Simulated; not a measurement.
An input for the program (WSe2 (2H monolayer)):

```yaml
crystal:
  lattice:
    - [3.2849898765, 0.0, 0.0]
    - [-1.6424949383, 2.8448846842, 0.0]
    - [0.0, 0.0, 29.9]
  atoms:
    - { symbol: W, position: [0.3333333333, 0.6666666667, 0.5] }
    - { symbol: Se, position: [0.6666666667, 0.3333333333, 0.5563492706] }
    - { symbol: Se, position: [0.6666666667, 0.3333333333, 0.4436507294] }
  periodic: [true, true, false]
kpoints:
  mp_grid: { grid: [9, 9, 1] }
hamiltonian:
  xc: pbe
scf:
  occupations: { method: fixed }
gw:
  n_empty_bands: 224
  ecut_chi: 50
  qp_bands: [v2, c2]
  qp_kpoints: band_edges
  screening: { model: contour_deformation }
```

```sh
dft run input.yaml --threads 3 --pin off --max-ram 92160MiB --backend cuda --events-out ev --progress --plain --runs-dir out --devices 1 --max-vram 13GiB  # rebuilt from the run's record
```

Q: How long will it take on 1 × NVIDIA H100 80GB HBM3 (shared by 6 runs) with 3 threads of AMD EPYC 7R13 (Zen 3), shared host, and how much memory?

It took 28 s; on shared hardware allow 14 s to 57 s. Peak host memory was 1.5 GiB. The sizes that set the cost: 5547 plane waves a state, 12 irreducible k points, 247 bands summed, 197 plane waves in the screening and 6 SCF cycles.

The screening grows as filled bands × empty bands × pairs of k points, times the square of the screening basis for the matrix.

[Paths, hosts, dates, memory and timing lines, banners, echoed tables and standing remarks are left out of the program output.]

[Logs are printed without paths, hosts, clocks, repeated set-up lines and the standing remarks that a program may print on its own settings, such as how far it seeks lower states.]

[Runs of the session that timed out or met a known fault of the program may be left out.]

[Cells called generated may have been cut or substituted from an entry of the Crystallography Open Database or the Materials Project.]

[Hosts, paths, dates, database ids (printed as entryN), source tags and the programs' standing remarks are cut or masked in the printed files.]
